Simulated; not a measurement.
**Optical response of Ba2PF (model structure)**

Wanted: where Ba2PF (model structure) starts to absorb, how strongly, and its refractive index. The structure is a model built here, which may or may not match a known phase. It was built so: All Cl replaced by F and N replaced by P in the R-3m structure of Ba2NCl.

Method: DFT, PBE, plane-wave PAW, default files, scalar-relativistic, independent-particle optical response without local fields.

### Step 1. The starting structure

The structure is trigonal, space group R-3m (No. 166). The conventional cell has a = 4.077 Å, b = 4.077 Å, c = 22.636 Å, α = 90.00°, β = 90.00°, γ = 120.00°. Nearest to Ba lie 3 P at 2.77 Å and 3 F at 3.30 Å. Nearest to P lie 6 Ba at 2.77 Å. Nearest to F lie 6 Ba at 3.30 Å. All Cl replaced by F and N replaced by P in the R-3m structure of Ba2NCl. Farther neighbours and most contacts between anions are not listed.

As a file:

```cif
data_structure
_symmetry_space_group_name_H-M 'P 1'
_symmetry_Int_Tables_number 1
_cell_length_a 7.9038
_cell_length_b 7.9038
_cell_length_c 7.9038
_cell_angle_alpha 29.891
_cell_angle_beta 29.891
_cell_angle_gamma 29.891
_cell_volume 108.60
loop_
_atom_site_label
_atom_site_type_symbol
_atom_site_fract_x
_atom_site_fract_y
_atom_site_fract_z
_atom_site_occupancy
Ba1 Ba 0.76854 0.76854 0.76854 1
Ba2 Ba 0.23146 0.23146 0.23146 1
P3 P 0.50000 0.50000 0.50000 1
F4 F 0.00000 0.00000 0.00000 1
```

### Step 2. Relaxation

Spectra hang on bond lengths, so the cell is first brought to its minimum.

This step: DFT, PBE, plane-wave PAW, default files, scalar-relativistic, relaxation.

Input file input.yaml:

```yaml
crystal:
  lattice:
    - [2.03837759, 1.17685785, 7.54520794]
    - [-2.03837759, 1.17685785, 7.54520794]
    - [0.0, -2.3537157, 7.54520794]
  atoms:
    - { symbol: Ba, position: [0.76854418, 0.76854418, 0.76854418] }
    - { symbol: Ba, position: [0.23145582, 0.23145582, 0.23145582] }
    - { symbol: P, position: [0.5, 0.5, 0.5] }
    - { symbol: F, position: [0.0, 0.0, 0.0] }
kpoints:
  mp_grid: { grid: [7, 7, 7] }
scf:
  occupations: { method: fermi_dirac, width: 0.05 }
hamiltonian:
  xc: pbe
  pseudopotentials: { kind: paw }
output:
  forces: true
  stress: true
relax:
  f_tol: 0.02
  max_steps: 50
  cell: {}
```

Run with:

```console
dft run input.yaml --threads 4 --pin off --max-ram 8192MiB --backend cpu --events-out ev --progress --plain --runs-dir out
```

Numbers of over 12 decimals in the logs are rounded to 6 here.

The log of the run:

```text
basis.fft_grid_basis auto: the FFT boxes are laid along the combinations [[1, 0, -1], [0, 1, -1], [0, 0, 1]] of the cell's own vectors, 4.077, 4.077 and 7.904 Å long. The dense box has 30×30×54 points. Along the cell's own vectors, as sized, it would have 54×54×54, 3.24 times as many. Of the 12 symmetry operations that the crystal satisfies within crystal.symmetry.tolerance (time reversal apart; of a slab, those that [...]
Engine: dft, x86_64-unknown-linux-gnu
Pseudopotentials: kind: paw
Pseudopotential: Ba, paw, valence charge 10, recommended cutoff 420 eV (normal), Ba.paw
Pseudopotential: P, paw, valence charge 5, recommended cutoff 420 eV (normal), P.paw
Pseudopotential: F, paw, valence charge 7, recommended cutoff 420 eV (normal), F.paw
Functional definition: PBE
  parameter kappa = 0.804
  parameter beta = 0.066725
  exchange = pbe_x(kappa = kappa, mu = beta*pi^2/3)
  correlation = pbe_c(beta = beta)
Crystal: 4 atoms, lattice volume = 108.600 Å³
Basis set: ecut = 420 eV, 2095 PW (Γ), FFT grids on a1−a3, a2−a3, a3, exchange–correlation on 60×60×108 points (8 copies of the dense FFT grid, shifted against one another)
Bands: 20, of which v1, the nominal top of the filled ones, is band 16 counted from 1 (15 counted from 0)
Symmetry: 12 space group operations
Space group: R-3m (ITA 166), of the structure as read, at distance tolerance 4.8e-5 Å
k-points: 44 of 343
Non-local potential: Ba, projectors of the file, l = 0: 3, l = 1: 2, l = 2: 2, l = 3: 2
Non-local potential: P, projectors of the file, l = 0: 2, l = 1: 2, l = 2: 2
Non-local potential: F, projectors of the file, l = 0: 2, l = 1: 2, l = 2: 1
PAW form: soft (Blöchl's): semilocal exchange-correlation on the pseudo side does not see the compensation charge
PAW one-centre angular grid: Ba, 194 points (default); XC on 64 Gauss nodes
PAW one-centre angular grid: P, 110 points (default); XC on 64 Gauss nodes
PAW one-centre angular grid: F, 110 points (default); XC on 64 Gauss nodes
Initial density: superposition of atomic densities (neutral atoms: chi_scale 0, normalization atom), corrected by the library's trained network
Initial wavefunctions: pseudopotential atomic-orbital guess
Functional: x = pbe(κ = 0.804, μ = 0.219515), c = pbe(β = 0.066725)
SCF iter   1: F=—  HF=-13465.778674 eV  |F-HF|=—  |Δ(HF+E_count)|=         —  Δρ=3.56e-3  dr2=1.50e-2  ethr=1.77e-3  ⟨swp⟩=8.5  Hψ=5853  notcnv=0
preconditioner: auto → Resta (q_TF=auto, 2.226 Å⁻¹)  ε∞=4.1  [insulator: Δε(μ)=1.042 eV  Ē_g=10.238 eV  σ=0.050 eV  W_gap=1.00  n_scr=22 (ndim 8)  ℏωp=18.2 eV  f_vac=0.070  D(μ)=0.00/eV (n_scr^D=0)  ε∞_Penn≈4.1]
SCF iter   2: F=—  HF=-13465.776820 eV  |F-HF|=—  |Δ(HF+E_count)|=   1.85e-3  Δρ=2.02e-3  dr2=3.11e-3  ethr=4.68e-5  ⟨swp⟩=2.0  Hψ=1661  notcnv=0
SCF iter   3: F=—  HF=-13465.776989 eV  |F-HF|=—  |Δ(HF+E_count)|=   1.69e-4  Δρ=9.36e-4  dr2=1.03e-3  ethr=9.73e-6  ⟨swp⟩=2.0  Hψ=1377  notcnv=0
SCF iter   4: F=—  HF=-13465.777113 eV  |F-HF|=—  |Δ(HF+E_count)|=   1.24e-4  Δρ=2.25e-4  dr2=6.84e-5  ethr=3.23e-6  ⟨swp⟩=2.2  Hψ=1236  notcnv=0
SCF iter   5: F=—  HF=-13465.777139 eV  |F-HF|=—  |Δ(HF+E_count)|=   2.53e-5  Δρ=6.17e-5  dr2=3.71e-6  ethr=2.14e-7  ⟨swp⟩=3.0  Hψ=1666  notcnv=0
SCF iter   6: F=-13465.777142 eV  HF=-13465.777142 eV  |F-HF|=8.37e-8  |Δ(HF+E_count)|=   3.54e-6  Δρ=9.13e-6  dr2=9.03e-8  ethr=3.13e-10  ⟨swp⟩=4.3  Hψ=4619  notcnv=0
SCF 1 converged in 6 iterations: F = -13465.777142 eV  dr2 = 9.03e-8
  greatest PAW one-centre occupation: 0.957 electrons in one spin orbital (limit 2), on the Ba atom at site 1 (counted from 0), in its partial waves of l = 0
relax step   1: F+E_penalty+E_count = -13465.77714241 eV  Δ(F+E_penalty+E_count) = +0.000e0 eV  max|allowed force component| = 5.160e0 eV/Å  Δτ_max = 0.0000 Å  P = +17.635 GPa  Ω = 108.600 Å³  (6 SCF iters, dr2 threshold 1.00e-7 eV, accepted)
Crystal: 4 atoms, lattice volume = 114.865 Å³
Basis set: ecut = 420 eV, 2227 PW (Γ), FFT grids on a1−a3, a2−a3, a3, exchange–correlation on 60×60×108 points (8 copies of the dense FFT grid, shifted against one another)
Initial density: handed on by an earlier stage of this run
Initial wavefunctions: those handed on with the density
SCF iter   1: F=—  HF=-13467.986550 eV  |F-HF|=—  |Δ(HF+E_count)|=         —  Δρ=1.90e-2  dr2=1.48e0  ethr=3.10e-3  ⟨swp⟩=8.8  Hψ=5528  notcnv=0
preconditioner: auto → Resta (q_TF=auto, 2.205 Å⁻¹)  ε∞=4.0  [insulator: Δε(μ)=0.690 eV  Ē_g=10.281 eV  σ=0.050 eV  W_gap=1.00  n_scr=22 (ndim 8)  ℏωp=17.7 eV  f_vac=0.036  D(μ)=0.01/eV (n_scr^D=0)  ε∞_Penn≈4.0]
SCF iter   2: F=—  HF=-13467.679204 eV  |F-HF|=—  |Δ(HF+E_count)|=   3.07e-1  Δρ=6.73e-3  dr2=1.22e-1  ethr=3.10e-3  ⟨swp⟩=3.0  Hψ=1685  notcnv=0
SCF iter   3: F=—  HF=-13467.657501 eV  |F-HF|=—  |Δ(HF+E_count)|=   2.17e-2  Δρ=3.20e-3  dr2=1.55e-2  ethr=3.83e-4  ⟨swp⟩=3.8  Hψ=2140  notcnv=0
SCF iter   4: F=—  HF=-13467.654945 eV  |F-HF|=—  |Δ(HF+E_count)|=   2.56e-3  Δρ=1.54e-3  dr2=2.40e-3  ethr=4.84e-5  ⟨swp⟩=2.1  Hψ=1721  notcnv=0
SCF iter   5: F=—  HF=-13467.654567 eV  |F-HF|=—  |Δ(HF+E_count)|=   3.78e-4  Δρ=3.04e-4  dr2=1.40e-4  ethr=7.50e-6  ⟨swp⟩=2.0  Hψ=1564  notcnv=0
SCF iter   6: F=—  HF=-13467.654561 eV  |F-HF|=—  |Δ(HF+E_count)|=   6.74e-6  Δρ=1.00e-4  dr2=1.12e-5  ethr=4.38e-7  ⟨swp⟩=2.8  Hψ=1596  notcnv=0
SCF iter   7: F=-13467.654564 eV  HF=-13467.654563 eV  |F-HF|=5.72e-7  |Δ(HF+E_count)|=   2.79e-6  Δρ=1.69e-5  dr2=2.99e-7  ethr=1.25e-9  ⟨swp⟩=5.0  Hψ=4903  notcnv=0
SCF 2 converged in 7 iterations: F = -13467.654564 eV  dr2 = 2.99e-7
  greatest PAW one-centre occupation: 0.956 electrons in one spin orbital (limit 2), on the Ba atom at site 1 (counted from 0), in its partial waves of l = 0
relax step   2: F+E_penalty+E_count = -13467.65456394 eV  Δ(F+E_penalty+E_count) = -1.877e0 eV  max|allowed force component| = 2.082e0 eV/Å  Δτ_max = 0.1950 Å  P = +6.730 GPa  Ω = 114.865 Å³  energy of the carried Pulay correction = -4.418e-3 eV  (7 SCF iters, dr2 threshold 4.00e-7 eV, accepted)
Crystal: 4 atoms, lattice volume = 118.703 Å³
Basis set: ecut = 420 eV, 2317 PW (Γ), FFT grids on a1−a3, a2−a3, a3, exchange–correlation on 60×60×108 points (8 copies of the dense FFT grid, shifted against one another)
iter 1 solved again at ethr=1.27e-3 eV; its pass at ethr=3.10e-3 eV (dr2=4.08e-1 eV) is discarded
SCF iter   1: F=—  HF=-13468.324459 eV  |F-HF|=—  |Δ(HF+E_count)|=         —  Δρ=1.04e-2  dr2=4.14e-1  ethr=1.27e-3  ⟨swp⟩=1.1  Hψ=7349  notcnv=0
[...]
SCF iter   6: F=—  HF=-13468.237881 eV  |F-HF|=—  |Δ(HF+E_count)|=   1.78e-5  Δρ=4.80e-5  dr2=5.41e-6  ethr=1.81e-7  ⟨swp⟩=2.0  Hψ=1584  notcnv=0
SCF iter   7: F=—  HF=-13468.237882 eV  |F-HF|=—  |Δ(HF+E_count)|=   4.93e-7  Δρ=1.92e-5  dr2=5.85e-7  ethr=1.69e-8  ⟨swp⟩=2.6  Hψ=1797  notcnv=0
SCF iter   8: F=-13468.237882 eV  HF=-13468.237882 eV  |F-HF|=6.48e-8  |Δ(HF+E_count)|=   2.06e-7  Δρ=4.39e-6  dr2=3.18e-8  ethr=1.25e-9  ⟨swp⟩=5.6  Hψ=4096  notcnv=0
SCF 3 converged in 8 iterations: F = -13468.237882 eV  dr2 = 3.18e-8
relax step   3: F+E_penalty+E_count = -13468.23788183 eV  Δ(F+E_penalty+E_count) = -5.833e-1 eV  max|allowed force component| = 7.080e-1 eV/Å  Δτ_max = 0.1325 Å  P = +2.126 GPa  Ω = 118.703 Å³  energy of the carried Pulay correction = -7.004e-3 eV  (8 SCF iters, dr2 threshold 4.00e-7 eV, accepted)
[... from here on, the SCF cycles and remarks between the steps are left out ...]
relax step   4: F+E_penalty+E_count = -13468.36318526 eV  Δ(F+E_penalty+E_count) = -1.253e-1 eV  max|allowed force component| = 3.187e-1 eV/Å  Δτ_max = 0.0695 Å  P = +0.354 GPa  Ω = 120.105 Å³  energy of the carried Pulay correction = -7.928e-3 eV  (7 SCF iters, dr2 threshold 4.00e-7 eV, accepted)
relax step   5: F+E_penalty+E_count = -13468.37921977 eV  Δ(F+E_penalty+E_count) = -1.603e-2 eV  max|allowed force component| = 3.794e-2 eV/Å  Δτ_max = 0.0460 Å  P = -0.170 GPa  Ω = 119.632 Å³  energy of the carried Pulay correction = -7.618e-3 eV  (7 SCF iters, dr2 threshold 4.00e-7 eV, accepted)
relax step   6: F+E_penalty+E_count = -13468.38143047 eV  Δ(F+E_penalty+E_count) = -2.211e-3 eV  max|allowed force component| = 1.248e-3 eV/Å  Δτ_max = 0.0151 Å  P = -0.093 GPa  Ω = 118.796 Å³  energy of the carried Pulay correction = -7.066e-3 eV  (6 SCF iters, dr2 threshold 1.97e-7 eV, accepted)
relax step   7: F+E_penalty+E_count = -13468.38178131 eV  Δ(F+E_penalty+E_count) = -3.508e-4 eV  max|allowed force component| = 1.882e-3 eV/Å  Δτ_max = 0.0035 Å  P = -0.010 GPa  Ω = 118.439 Å³  energy of the carried Pulay correction = -6.830e-3 eV  (6 SCF iters, dr2 threshold 2.36e-8 eV, accepted)
relax step   8: F+E_penalty+E_count = -13468.42250347 eV  Δ(F+E_penalty+E_count) = -4.072e-2 eV  max|allowed force component| = 3.321e-3 eV/Å  Δτ_max = 0.0000 Å  P = +0.486 GPa  Ω = 118.439 Å³  stress off target by 7.06e-1 GPa  SCF on the basis re-selected at this cell (its energy is not comparable with the rows above)  (8 SCF iters)
relax step   9: F+E_penalty+E_count = -13468.42686235 eV  Δ(F+E_penalty+E_count) = -4.359e-3 eV  max|allowed force component| = 2.078e-2 eV/Å  Δτ_max = 0.0010 Å  P = +0.118 GPa  Ω = 119.526 Å³  energy of the carried Pulay correction = -7.298e-4 eV  (6 SCF iters, dr2 threshold 4.00e-7 eV, accepted)
relax step  10: F+E_penalty+E_count = -13468.42677412 eV  Δ(F+E_penalty+E_count) = +8.823e-5 eV  max|allowed force component| = 8.450e-4 eV/Å  Δτ_max = 0.0013 Å  P = -0.003 GPa  Ω = 119.839 Å³  energy of the carried Pulay correction = -9.541e-4 eV  (6 SCF iters, dr2 threshold 3.60e-8 eV, accepted)
Basis set: ecut = 420 eV, 2345 PW (Γ), FFT grids on a1−a3, a2−a3, a3, exchange–correlation on 64×64×100 points (8 copies of the dense FFT grid, shifted against one another)
iter 1 solved again at ethr=4.08e-6 eV; its pass at ethr=3.10e-3 eV (dr2=1.31e-3 eV) is discarded
SCF iter   1: F=—  HF=-13468.427921 eV  |F-HF|=—  |Δ(HF+E_count)|=         —  Δρ=8.22e-5  dr2=1.20e-6  ethr=4.08e-6  ⟨swp⟩=2.5  Hψ=7686  notcnv=0
eigensolver tolerance schedule: the retry pair's looser diagonalisation over-reported the residual by 1091.34 of it (diagonalisation noise at an unbounded share of the residual, at the tolerance the schedule requests for it); recorded, not acted on — ethr = c·dr2/N_el stays at c = 1.0e-1
preconditioner: auto → Resta (q_TF=auto, 2.189 Å⁻¹)  ε∞=3.7  [insulator: Δε(μ)=1.197 eV  Ē_g=10.461 eV  σ=0.050 eV  W_gap=1.00  n_scr=22 (ndim 8)  ℏωp=17.3 eV  f_vac=0.000  D(μ)=0.00/eV (n_scr^D=0)  ε∞_Penn≈3.7]
SCF iter   2: F=—  HF=-13468.427918 eV  |F-HF|=—  |Δ(HF+E_count)|=   3.67e-6  Δρ=3.88e-5  dr2=5.01e-7  ethr=3.74e-9  ⟨swp⟩=3.0  Hψ=1702  notcnv=0
SCF iter   3: F=—  HF=-13468.427921 eV  |F-HF|=—  |Δ(HF+E_count)|=   2.75e-6  Δρ=1.96e-5  dr2=6.12e-8  ethr=1.57e-9  ⟨swp⟩=2.0  Hψ=1400  notcnv=0
SCF iter   4: F=—  HF=-13468.427921 eV  |F-HF|=—  |Δ(HF+E_count)|=   7.91e-7  Δρ=1.30e-6  dr2=2.43e-9  ethr=1.91e-10  ⟨swp⟩=2.0  Hψ=1429  notcnv=0
SCF iter   5: F=—  HF=-13468.427921 eV  |F-HF|=—  |Δ(HF+E_count)|=  7.28e-12  Δρ=6.56e-7  dr2=4.26e-10  ethr=7.60e-12  ⟨swp⟩=2.0  Hψ=1096  notcnv=0
SCF iter   6: F=-13468.427921 eV  HF=-13468.427921 eV  |F-HF|=2.73e-11  |Δ(HF+E_count)|=  2.49e-10  Δρ=1.31e-7  dr2=2.63e-11  ethr=1.00e-12  ⟨swp⟩=4.0  Hψ=4326  notcnv=0
SCF 11 converged in 6 iterations: F = -13468.427921 eV  dr2 = 2.63e-11
relax step  11: F+E_penalty+E_count = -13468.42792135 eV  Δ(F+E_penalty+E_count) = -1.147e-3 eV  max|allowed force component| = 9.138e-4 eV/Å  Δτ_max = 0.0000 Å  P = +0.003 GPa  Ω = 119.839 Å³  stress off target by 1.78e-2 GPa  SCF on the basis re-selected at this cell (its energy is not comparable with the rows above)  (6 SCF iters)
basis re-selected at this cell: Δ(F+E_penalty+E_count) = -1.147e-3 eV, ΔP = +0.006 GPa vs the last step (what re-selecting the basis moved, of the pressure what is left beyond the Pulay correction that the steps carried, after the strain that the cell walked since its last selection, with what the two solves' SCF thresholds leave and, on support functions, any second-order correction that the steps lacked; it is no measure of the basis error at this ecutwfc). The dense FFT grid was sized anew with the basis: this SCF ran on 32×32×50 points, the steps before it on 30×30×50, so part of this shift can come from that change (see relax.cell in the input reference). [rest of the remark cut]
SCF converged after 6 iterations
Free energy (F): -13468.427921 eV
Harris-Foulkes:  -13468.427921 eV  (|F-HF|=2.73e-11)
Internal energy: -13468.427920 eV  (E = F + TS)
E sigma→0 (E₀):  -13468.427921 eV
Entropy (-TS):   -0.000001 eV (-0.000 meV/atom)
Fermi energy:    7.512923 eV
--- Per-component energies (eV) ---
  E_band       = -126.935664
  E_kinetic    = 613.734162
  E_local      = -1323.888094  (includes V_loc(G=0)·N_el)
  E_nonlocal   = 221.407244
  E_hartree    = 471.492076
  E_xc         = -479.255086
  E_vxc        = -436.556651  (∫ρ·V_xc dr)
  E_paw        = -11221.139261  (= ΣΔE_a)
  E_vpaw       = -144.618546  (= ΣTr[D̂ρ^β])
  E_aug_tail   = 0.002042  (compensation charges beyond the density's cutoff)
  E_ewald      = -1750.781004
  E_smearing   = -0.000001  (= −TS)
  E_closure    = 0.000000  (closes the sum)
  Σ components = -13468.427921   (vs F -13468.427921, Δ=0.00e0)
--- Forces (eV/Å), atoms counted from 1 ---
  atom   1  Ba    -0.00000000     0.00000000     0.00091379
  atom   2  Ba     0.00000000    -0.00000000    -0.00091379
  atom   3  P     -0.00000000     0.00000000    -0.00000000
  atom   4  F      0.00000000     0.00000000     0.00000000
  max |Σ_I F_I| component: 5.78e-19 eV/Å
--- Stress (GPa, compression-positive) ---
        0.013695       0.000000      -0.000000
        0.000000       0.013695       0.000000
       -0.000000       0.000000      -0.017751
  P = ⅓ Tr σ = 0.0032 GPa (0.032 kbar)
--- Relaxed structure (9 steps of the walk, 9 accepted, 2 SCFs on fresh bases) ---
  F+E_penalty+E_count = -13468.42792135 eV   max|allowed force component| = 9.138e-4 eV/Å   (the final SCF, on the basis selected at the relaxed cell)
  cell:  # Å, volume = 119.8387 Å³
    - [2.255601, 1.302272, 6.799576]
    - [-2.255601, 1.302272, 6.799576]
    - [4.325127979075687e-18, -2.604544, 6.799576]
  atoms:
    - { symbol: Ba, position: [0.748134, 0.748134, 0.748134] }
    - { symbol: Ba, position: [0.251866, 0.251866, 0.251866] }
    - { symbol: P, position: [0.500000, 0.500000, 0.500000] }
    - { symbol: F, position: [3.2810162161131484e-19, 3.2810162161131494e-19, 3.281016216113149e-19] }
```

Elapsed: 14 s, on 4 threads of Intel Xeon Platinum 8375C at 2.90GHz (Ice Lake), shared host; peak memory 0.56 GiB.

The steps of the relaxation:

```tsv
step	energy less that of the first step (eV)	largest force component (eV/Å)	pressure (GPa)	volume (Å³)
1	0.0000	5.1596	17.64	108.60
2	-1.8774	2.0818	6.73	114.87
3	-2.4607	0.7080	2.13	118.70
4	-2.5860	0.3187	0.35	120.10
5	-2.6021	0.0379	-0.17	119.63
6	-2.6043	0.0012	-0.09	118.80
7	-2.6046	0.0019	-0.01	118.44
8*	-2.6454	0.0033	0.49	118.44
9	-2.6497	0.0208	0.12	119.53
10	-2.6496	0.0008	0.00	119.84
11*	-2.6508	0.0009	0.00	119.84
```

Relaxation steps marked * repeat the geometry before them on a plane-wave basis chosen anew for their cell, so energy and pressure can jump there.

Forces are held to the 12 operations that the run works with; a distortion that breaks them can't arise in this run.

```tsv
conventional cell, symmetrised	before	after	change
a (Å)	4.077	4.511	+10.7 %
b (Å)	4.077	4.511	+10.7 %
c (Å)	22.636	20.399	-9.9 %
volume (Å³/atom)	27.15	29.96	+10.3 %
```

The atoms that moved most (Å, as changes of fractional coordinates times the final cell):

```tsv
atom	dx	dy	dz	length
Ba1	0.000	0.000	-0.416	0.416
Ba2	0.000	0.000	0.416	0.416
```

The relaxed structure:

```xyz
4
Lattice="2.2556 1.3023 6.7996 -2.2556 1.3023 6.7996 0.0000 -2.6045 6.7996" Properties=species:S:1:pos:R:3 pbc="T T T"
Ba    0.0000    0.0000   15.2610
Ba    0.0000    0.0000    5.1377
P     0.0000    0.0000   10.1994
F     0.0000    0.0000    0.0000
```

The relaxation ends with a largest force component of 9.1e-4 eV/Å and a pressure of 0.00 GPa.

[end of part 1 of 3]

[Logs are printed without paths, hosts, clocks, repeated set-up lines and the standing remarks that a program may print on its own settings, such as how far it seeks lower states.]

[Hosts, paths, dates, database ids (printed as entryN), source tags and the programs' standing remarks are cut or masked in the printed files.]
